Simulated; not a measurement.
# The H-SiC-H chair bilayer (AA) between two gates, part 2 of 3

Aim: screening and gap of the neutral H-SiC-H chair bilayer (AA) between oppositely charged gates.

Plane-wave DFT, PBE-D3(BJ), built-in PAW.

So far. Step 2 (Relaxing the slab): The lattice constant a goes from 3.086 to 3.109 Å.

## Step 3: Gated layer, displacement field 0

The slab is cut off from its images along the normal. Two sheets of opposite charge stand for the gates, so the stack stays neutral in a displacement field; barriers ahead of the sheets keep electrons from leaking to them. The uncharged case sets the zero.

The cell differs from the one that the last finished run ended in (c 48.027 → 46.511 Å).

input.yaml reads:

```yaml
crystal:
  lattice:
    - [3.1088827769, 0.0, 0.0]
    - [-1.5544413884, 2.6923714622, 0.0]
    - [0.0, 0.0, 46.5106108201]
  atoms:
    - { symbol: H, position: [0.6666666667, 0.3333333333, 0.4138840506] }
    - { symbol: C, position: [0.6666666667, 0.3333333333, 0.4376681662] }
    - { symbol: Si, position: [0.3333333333, 0.6666666667, 0.4500810848] }
    - { symbol: H, position: [0.3333333333, 0.6666666667, 0.4821972645] }
    - { symbol: H, position: [0.6666666667, 0.3333333333, 0.5178190789] }
    - { symbol: C, position: [0.6666666667, 0.3333333333, 0.5415753806] }
    - { symbol: Si, position: [0.3333333333, 0.6666666667, 0.5539561678] }
    - { symbol: H, position: [0.3333333333, 0.6666666667, 0.5861159494] }
  periodic: [true, true, false]
  symmetry: { detect: true }
kpoints:
  mp_grid: { grid: [30, 30, 1] }
  band_path:
    path: [[0, 0, 0], [0.5, 0, 0], [0.33333333, 0.33333333, 0], [0, 0, 0]]
    npoints: 16
hamiltonian:
  xc: pbe
  dispersion: d3bj
scf:
  occupations: { method: fermi_dirac, width: 0.05 }
  convergence: { dr2_threshold: 1.0e-10 }
output:
  forces: true
  eigenvalues: true
  dos: { projected: true, e_range: [-3, 3], de: 0.01 }
  write_potential: true
  write_density: true
  volumetric_format: npy
  elf: true
external_charges:
  - { charge: 0, barrier: 10, axis: 3, height: 29.761, sigma: 0.25 }
  - { charge: 0, barrier: 10, axis: 3, height: 16.75, sigma: 0.25 }
```

Started as:

```bash
$ dft run input.yaml --threads 2 --pin off --max-ram 3072MiB --backend cpu --events-out ev --progress --plain --runs-dir out
```

Numbers of over 12 decimals in the logs are rounded to 6 here.

What it wrote:

```text
[...]
Crystal: 8 atoms, lattice volume = 389.306 Å³
Basis set: ecut = 420 eV, 7547 PW (Γ), exchange–correlation on 48×48×640 points (8 copies of the dense FFT grid, shifted against one another)
Bands: 18, of which v1, the nominal top of the filled ones, is band 10 counted from 1 (9 counted from 0)
Symmetry: 6 space group operations
[...]
k-points: 91 of 900 (time reversal used)
[...]
SCF iter   1: F=—  HF=-1838.818594 eV  |F-HF|=—  |Δ(HF+E_count)|=         —  Δρ=1.79e-3  dr2=4.79e-2  ethr=1.77e-3  ⟨swp⟩=13.7  Hψ=18587  notcnv=0  defer=66
[...]
SCF iter  10: F=-1838.802596 eV  HF=-1838.802596 eV  |F-HF|=1.59e-11  |Δ(HF+E_count)|=  3.30e-11  Δρ=1.08e-7  dr2=4.97e-11  ethr=1.00e-12  ⟨swp⟩=21.9  Hψ=17873  notcnv=0
SCF 1 converged in 10 iterations: F = -1838.802596 eV  dr2 = 4.97e-11
[...]
NSCF: frozen V_eff on 49 k-points
WARN: The output density's exchange-correlation potential varies sharply where the density is thin. Do not read a vacuum level from v_tot or v_xc, or from such a field of the output density. On a cell that repeats whose density bears no net charge and no dipole along the vacuum's axis use v_es (v_loc + v_h of the components); under efield.dipole_correction with no amplitude use v_es + v_field, which holds any externa [...]
SCF converged after 10 iterations
Free energy (F): -1838.802596 eV
[...]
Internal energy: -1838.802596 eV  (E = F + TS)
E sigma→0 (E₀):  -1838.802596 eV
Fermi energy:    -3.310770 eV
[...]
--- Forces (eV/Å), atoms and charges each counted from 1 ---
  atom   1  H     -0.00000000    -0.00000000     0.00778764
  atom   2  C     -0.00000000     0.00000000    -0.00432496
  atom   3  Si     0.00000000    -0.00000000     0.00381453
  atom   4  H      0.00000000     0.00000000    -0.00134787
  atom   5  H     -0.00000000    -0.00000000    -0.00062500
  atom   6  C     -0.00000000    -0.00000000     0.00114486
  atom   7  Si     0.00000000    -0.00000000     0.00100242
  atom   8  H     -0.00000000     0.00000000    -0.00912922
  external charge   1     0.00000000     0.00000000     0.00787173
  external charge   2     0.00000000     0.00000000    -0.00619238
  max |Σ_I F_I| component, the external charges' with the atoms': 1.75e-6 eV/Å
--- Band table (eV; the first three rows and the last of 91) ---
  k-point 0: bands = [... 6 lower, -6.1707, -6.1707, -4.4968, -4.4968, -1.5496, -0.3454, 0.9636, 1.3131, ... 4 higher]
  k-point 1: bands = [... 6 lower, -6.2668, -6.1951, -4.5939, -4.5213, -1.5314, -0.2750, 0.9742, 1.3742, ... 4 higher]
  k-point 2: bands = [... 6 lower, -6.5307, -6.2660, -4.8660, -4.5922, -1.4789, -0.0963, 0.9884, 1.5344, ... 4 higher]
  k-point 90: bands = [... 6 lower, -9.0317, -8.4611, -8.3735, -6.6221, -0.9910, 0.7966, 0.8425, 0.9674, ... 4 higher]
```

Run time: 1.8 min. Hardware: 2 threads of Arm Neoverse N1, shared host; peak memory 0.94 GiB; 3.6 min of CPU time.

The column dr2 measures how far the density is from self-consistency, as an energy; F and HF (Harris–Foulkes) agree once it is small.

Numbers from this step:

```
gap on the k-mesh                                                                   : 2.389 eV
gap along the path                                                                  : 2.389 eV
smallest direct gap along the path                                                  : 2.947 eV
gap, the smaller of path and mesh                                                   : 2.389 eV
potential beyond the upper barrier and gate, less the barrier, from the Fermi level : 5.034 eV
```

Running mean over a fixed 2.8 Å (it still follows the layers) of the planar mean; beyond a gate it holds the 10 eV model barrier. The electron's electrostatic potential energy less the Fermi level by z:

z (Å), electron's electrostatic potential energy less the Fermi level (eV) and a bar from the least value:
```
        4       11.6 ##########################
        5       11.6 ##########################
        6       11.6 ##########################
        7       11.6 ##########################
        8       11.6 ##########################
        9       11.6 ##########################
       10       11.6 ##########################
       11       11.6 ##########################
       12       11.6 ##########################
       13       11.6 ##########################
       14       11.6 ##########################
       15       11.6 ##########################
       16        9.3 #######################
       17        5.7 ##################
       18        1.6 #############
       19       -1.8 #########
       20       -8.0 #
       21       -8.7 
       22       -4.5 #####
       23        0.7 ############
       24       -1.6 #########
       25       -6.9 ##
       26       -6.9 ##
       27       -1.5 #########
       28        3.6 ################
       29        7.1 ####################
       30       10.9 #########################
       31       14.4 #############################
       32       15.0 ##############################
       33       15.0 ##############################
       34       15.0 ##############################
       35       15.0 ##############################
       36       15.0 ##############################
       37       15.0 ##############################
       38       15.0 ##############################
       39       15.0 ##############################
       40       15.0 ##############################
       41       15.0 ##############################
       42       15.0 ##############################
```

The density of states has structure finer than the step of the table below, so its rows give means over 0.2 eV, whole bins alone (the curve runs from -3 to 3 eV). Peaks (eV: height): 2.26: 3.05, 2.32: 3.98, 2.83: 1.33.

The density of states by energy, zero at the Fermi level of the run, which the smearing sets inside the gap; means over each step:

| energy (eV) | density of states (states/eV a cell) |
| --- | --- |
| -2.8 | 1.58 |
| -2.6 | 0.975 |
| -2.4 | 0.763 |
| -2.2 | 0.651 |
| -2.0 | 0.575 |
| -1.8 | 0.519 |
| -1.6 | 0.471 |
| -1.4 | 0.442 |
| -1.2 | 0.224 |
| -1.0 | 0 |
| -0.8 | 0 |
| -0.6 | 0 |
| -0.4 | 0 |
| -0.2 | 0 |
| 0.0 | 0 |
| 0.2 | 0 |
| 0.4 | 0 |
| 0.6 | 0 |
| 0.8 | 0 |
| 1.0 | 0 |
| 1.2 | 0.250 |
| 1.4 | 0.618 |
| 1.6 | 0.686 |
| 1.8 | 1.11 |
| 2.0 | 1.47 |
| 2.2 | 2.14 |
| 2.4 | 2.10 |
| 2.6 | 1.03 |
| 2.8 | 0.926 |

Projected DOS per atom over height of the atomic layer and energy from the Fermi level. Layers: H C Si H H C Si H from below.

Values in states/eV, 22 rows by 8 columns, each cell a mean:
```
0.04 0.11 0.16 0.02 0.01 0.10 0.19 0.01
0.11 0.26 0.35 0.02 0.01 0.01 0.00 0.00
0.24 0.55 0.76 0.04 0.01 0.01 0.01 0.00
0.20 0.36 0.49 0.04 0.01 0.01 0.00 0.00
0.09 0.24 0.39 0.03 0.01 0.01 0.00 0.00
0.00 0.17 0.33 0.02 0.00 0.01 0.00 0.00
0.00 0.08 0.16 0.01 0.00 0.00 0.00 0.00
0.00 0.00 0.00 0.00 0.00 0.00 0.00 0.00
0.00 0.00 0.00 0.00 0.00 0.00 0.00 0.00
0.00 0.00 0.00 0.00 0.00 0.00 0.00 0.00
0.00 0.00 0.00 0.00 0.00 0.00 0.00 0.00
0.00 0.00 0.00 0.00 0.00 0.00 0.00 0.00
0.00 0.00 0.00 0.00 0.00 0.00 0.00 0.00
0.00 0.00 0.00 0.00 0.00 0.00 0.00 0.00
0.00 0.00 0.00 0.00 0.00 0.00 0.00 0.00
0.00 0.00 0.00 0.00 0.00 0.23 0.04 0.00
0.00 0.00 0.00 0.00 0.00 0.37 0.08 0.00
0.00 0.00 0.00 0.00 0.00 0.40 0.10 0.00
0.00 0.00 0.00 0.00 0.00 0.45 0.13 0.00
0.00 0.00 0.00 0.00 0.00 0.52 0.18 0.00
0.00 0.00 0.00 0.00 0.01 0.68 0.27 0.02
0.00 0.18 0.03 0.00 0.03 0.93 0.46 0.11
```
Columns: height of the atomic layer (Å) from 19.2 to 27.3 (not evenly spaced); rows upwards: energy from the Fermi level (eV) from -2.98 to 2.97.

Electronic bands along the path, in eV, zero at the Fermi level of the run, which the smearing sets inside the gap:

| point | band 7 | band 8 | band 9 | band 10 | band 11 | band 12 | band 13 | band 14 |
| --- | --- | --- | --- | --- | --- | --- | --- | --- |
| Γ | -2.86 | -2.86 | -1.19 | -1.19 | 1.76 | 2.97 | 4.27 | 4.62 |
| halfway | -4.34 | -3.79 | -3.23 | -2.11 | 2.20 | 2.99 | 3.89 | 4.53 |
| M | -5.10 | -4.48 | -3.43 | -2.80 | 1.20 | 2.77 | 3.34 | 4.08 |
| halfway | -5.58 | -4.99 | -4.29 | -3.29 | 2.04 | 3.62 | 4.21 | 4.73 |
| K | -5.72 | -5.15 | -5.06 | -3.31 | 2.32 | 4.11 | 4.15 | 4.28 |
| halfway | -4.69 | -4.37 | -3.44 | -2.82 | 2.74 | 3.43 | 4.05 | 5.03 |
| Γ | -2.86 | -2.86 | -1.19 | -1.19 | 1.76 | 2.97 | 4.27 | 4.62 |

Electrostatic potential energy in the ca plane at fractional y = 0.333, with atoms of H and C within 0.2 Å of it. With pseudopotentials it is smooth inside the atoms' cores, unlike the true potential.

Values in eV, 5 rows by 16 columns, each cell a mean:
```
  8   8   8   8   1  -2  -6 -17 -13  -2  -1  -5 -18  -8   0   1
  8   8   8   8   1  -2 -24 -39 -26  -2  -1 -27 -41 -17   1   2
  8   8   8   8   1  -2  -6 -18 -14  -2  -1  -5 -19  -8   0   1
  8   8   8   8   1  -2  -2  -5 -13  -4  -1   0  -5 -11  -1   1
  8   8   8   8   1  -2  -2  -5 -13  -4  -1   0  -5 -10  -1   1
```
Columns run along c (16.0 Å, from fractional 0.27 to 0.62 of the cell; values clipped at the 3rd and 97th percentile), rows up along a (3.1 Å). Atoms in or near the plane, at fractional coordinates: H at (0.41, 0.67), C at (0.44, 0.67), H at (0.52, 0.67), C at (0.54, 0.67).

ELF in the ca plane at fractional y = 0.333, with atoms of H and C within 0.2 Å of it. It is the smooth field of the valence electrons, not physical close to the nuclei.

Values, 5 rows by 16 columns, each cell a mean:
```
0.00 0.00 0.00 0.00 0.00 0.03 0.49 0.80 0.70 0.62 0.11 0.17 0.75 0.73 0.51 0.12
0.00 0.00 0.00 0.00 0.00 0.08 0.79 0.99 0.42 0.52 0.04 0.38 0.97 0.36 0.46 0.02
0.00 0.00 0.00 0.00 0.00 0.03 0.50 0.80 0.69 0.62 0.12 0.18 0.75 0.71 0.51 0.14
0.00 0.00 0.00 0.00 0.00 0.00 0.04 0.14 0.49 0.45 0.57 0.19 0.15 0.54 0.40 0.66
0.00 0.00 0.00 0.00 0.00 0.00 0.03 0.12 0.48 0.44 0.59 0.19 0.13 0.54 0.40 0.69
```
Columns run along c (16.0 Å, from fractional 0.25 to 0.60 of the cell), rows up along a (3.1 Å). Atoms in or near the plane, at fractional coordinates: H at (0.41, 0.67), C at (0.44, 0.67), H at (0.52, 0.67), C at (0.54, 0.67).

Valence density in the ca plane at fractional y = 0.333, with atoms of H and C within 0.2 Å of it. It is the smooth field of the valence electrons, not physical close to the nuclei.

Ten even steps from '0' (0.0 e/Å³) to '9' (1.8 e/Å³), each cell a mean:
```
00000000000000000000012453100000001235420000
00000000000000000001356885200000025689620000
00000000000000000001799996200000059999730000
00000000000000000000246885100000024578620000
00000000000000000000012343100000001234320000
00000000000000000000000121100000000012211000
00000000000000000000000111110000000011111000
00000000000000000000001122100000000012211000
```
Columns run along c (16.0 Å, from fractional 0.25 to 0.60 of the cell), rows up along a (3.1 Å). Atoms in or near the plane, at fractional coordinates: H at (0.41, 0.67), C at (0.44, 0.67), H at (0.52, 0.67), C at (0.54, 0.67).

The gap, the smaller of path and mesh, is 2.389 eV.

## Step 4: Gated layer, displacement field 0.543 V/nm

input.yaml, as its differences from that of step 3:

```diff
@@ -30,3 +30,2 @@
   eigenvalues: true
-  dos: { projected: true, e_range: [-3, 3], de: 0.01 }
   write_potential: true
@@ -34,5 +33,6 @@
   volumetric_format: npy
-  elf: true
 external_charges:
   - { charge: 0, barrier: 10, axis: 3, height: 29.761, sigma: 0.25 }
+  - { charge: -0.002511, axis: 3, height: 31.261, sigma: 0.33 }
   - { charge: 0, barrier: 10, axis: 3, height: 16.75, sigma: 0.25 }
+  - { charge: 0.002511, axis: 3, height: 15.25, sigma: 0.33 }
```

What it wrote:

```text
[...]
Crystal: 8 atoms, lattice volume = 389.306 Å³
Basis set: ecut = 420 eV, 7547 PW (Γ), exchange–correlation on 48×48×640 points (8 copies of the dense FFT grid, shifted against one another)
Bands: 18, of which v1, the nominal top of the filled ones, is band 10 counted from 1 (9 counted from 0)
Symmetry: 6 space group operations
[...]
k-points: 91 of 900 (time reversal used)
[...]
SCF iter   1: F=—  HF=-1843.879282 eV  |F-HF|=—  |Δ(HF+E_count)|=         —  Δρ=5.81e-2  dr2=1.64e1  ethr=3.10e-3  ⟨swp⟩=15.0  Hψ=20405  notcnv=0  defer=13
[...]
SCF iter  13: F=-1838.793327 eV  HF=-1838.793327 eV  |F-HF|=2.27e-13  |Δ(HF+E_count)|=  5.68e-12  Δρ=1.09e-7  dr2=4.00e-11  ethr=1.00e-12  ⟨swp⟩=26.2  Hψ=20274  notcnv=0
SCF 1 converged in 13 iterations: F = -1838.793327 eV  dr2 = 4.00e-11
[...]
SCF converged after 13 iterations
Free energy (F): -1838.793327 eV
[...]
Internal energy: -1838.793327 eV  (E = F + TS)
E sigma→0 (E₀):  -1838.793327 eV
Fermi energy:    -3.312499 eV
[...]
--- Forces (eV/Å), atoms and charges each counted from 1 ---
  atom   1  H     -0.00000000    -0.00000000     0.00432521
  atom   2  C      0.00000000     0.00000000    -0.01571357
  atom   3  Si     0.00000000    -0.00000000     0.02441563
  atom   4  H      0.00000000     0.00000000    -0.00640855
  atom   5  H     -0.00000000     0.00000000    -0.00376235
  atom   6  C      0.00000000     0.00000000    -0.01165528
  atom   7  Si     0.00000000    -0.00000000     0.02263800
  atom   8  H      0.00000000     0.00000000    -0.01511632
  external charge   1     0.00000000     0.00000000     0.00766859
  external charge   2     0.00000000     0.00000000    -0.00006822
  external charge   3     0.00000000     0.00000000    -0.00638361
  external charge   4     0.00000000     0.00000000     0.00006808
  max |Σ_I F_I| component, the external charges' with the atoms': 7.61e-6 eV/Å
--- Band table (eV; the first three rows and the last of 91) ---
  k-point 0: bands = [... 6 lower, -6.2163, -6.2163, -4.4592, -4.4592, -1.6437, -0.3935, 0.9697, 1.3501, ... 4 higher]
  k-point 1: bands = [... 6 lower, -6.3122, -6.2407, -4.5562, -4.4836, -1.6256, -0.3231, 0.9797, 1.4111, ... 4 higher]
  k-point 2: bands = [... 6 lower, -6.5685, -6.3116, -4.8283, -4.5545, -1.5733, -0.1442, 0.9924, 1.5686, ... 4 higher]
  k-point 90: bands = [... 6 lower, -8.9931, -8.4266, -8.4050, -6.5715, -1.0263, 0.8101, 0.8404, 0.9288, ... 4 higher]
```

Elapsed: 2 min, on 2 threads; peak memory 0.93 GiB; 3.9 min of CPU time.

This step gave:

| Property | Result |
| --- | --- |
| gap on the k-mesh | 2.310 eV |
| gap along the path | 2.310 eV |
| smallest direct gap along the path | 2.815 eV |
| gap, the smaller of path and mesh | 2.310 eV |
| potential beyond the upper barrier and gate, less the barrier, from the Fermi level | 5.290 eV |

Electronic bands along the path, in eV, zero at the Fermi level of the run, which the smearing sets inside the gap:

| point | band 7 | band 8 | band 9 | band 10 | band 11 | band 12 | band 13 | band 14 |
| --- | --- | --- | --- | --- | --- | --- | --- | --- |
| Γ | -2.90 | -2.90 | -1.15 | -1.15 | 1.67 | 2.92 | 4.28 | 4.66 |
| halfway | -4.31 | -3.83 | -3.18 | -2.07 | 2.14 | 2.92 | 3.91 | 4.55 |
| M | -5.12 | -4.52 | -3.38 | -2.76 | 1.16 | 2.79 | 3.31 | 4.05 |
| halfway | -5.55 | -5.02 | -4.25 | -3.24 | 2.00 | 3.65 | 4.18 | 4.70 |
| K | -5.68 | -5.11 | -5.09 | -3.26 | 2.29 | 4.12 | 4.15 | 4.24 |
| halfway | -4.70 | -4.38 | -3.39 | -2.78 | 2.66 | 3.39 | 4.04 | 5.07 |
| Γ | -2.90 | -2.90 | -1.15 | -1.15 | 1.67 | 2.92 | 4.28 | 4.66 |

The gap, the smaller of path and mesh, is 2.310 eV.

## Step 5: Gated layer, displacement field 1.09 V/nm

input.yaml, as its differences from that of step 4:

```diff
@@ -35,4 +35,4 @@
   - { charge: 0, barrier: 10, axis: 3, height: 29.761, sigma: 0.25 }
-  - { charge: -0.002511, axis: 3, height: 31.261, sigma: 0.33 }
+  - { charge: -0.005022, axis: 3, height: 31.261, sigma: 0.33 }
   - { charge: 0, barrier: 10, axis: 3, height: 16.75, sigma: 0.25 }
-  - { charge: 0.002511, axis: 3, height: 15.25, sigma: 0.33 }
+  - { charge: 0.005022, axis: 3, height: 15.25, sigma: 0.33 }
```

What it wrote:

```text
[...]
Crystal: 8 atoms, lattice volume = 389.306 Å³
Basis set: ecut = 420 eV, 7547 PW (Γ), exchange–correlation on 48×48×640 points (8 copies of the dense FFT grid, shifted against one another)
Bands: 18, of which v1, the nominal top of the filled ones, is band 10 counted from 1 (9 counted from 0)
Symmetry: 6 space group operations
[...]
k-points: 91 of 900 (time reversal used)
[...]
--- Band table (eV; the first three rows and the last of 91) ---
  k-point 0: bands = [... 6 lower, -6.2621, -6.2621, -4.4218, -4.4218, -1.7387, -0.4418, 0.9736, 1.3865, ... 4 higher]
  k-point 1: bands = [... 6 lower, -6.3577, -6.2865, -4.5189, -4.4463, -1.7206, -0.3714, 0.9830, 1.4475, ... 4 higher]
  k-point 2: bands = [... 6 lower, -6.5853, -6.3574, -4.7910, -4.5171, -1.6683, -0.1924, 0.9942, 1.5962, ... 4 higher]
  k-point 90: bands = [... 6 lower, -8.9548, -8.4368, -8.3924, -6.5211, -1.0621, 0.7764, 0.8838, 0.8890, ... 4 higher]
[key lines of the parts left out:]
SCF converged after 13 iterations
Free energy (F): -1838.782834 eV
Fermi energy:    -3.314567 eV
```

Run time: 2 min. Hardware: 2 threads; peak memory 0.94 GiB; 3.9 min of CPU time.

The gap, the smaller of path and mesh, is 2.231 eV.

(Continued in part 3 of 3.)

[Logs are printed without paths, hosts, clocks, repeated set-up lines and the standing remarks that a program may print on its own settings, such as how far it seeks lower states.]

[Hosts, paths, dates, database ids (printed as entryN), source tags and the programs' standing remarks are cut or masked in the printed files.]

[Maps of the electrostatic potential energy from the program leave out the sawtooth potential of an applied field or a dipole correction, so their vacuum need not be flat; planar profiles and work functions include it.]
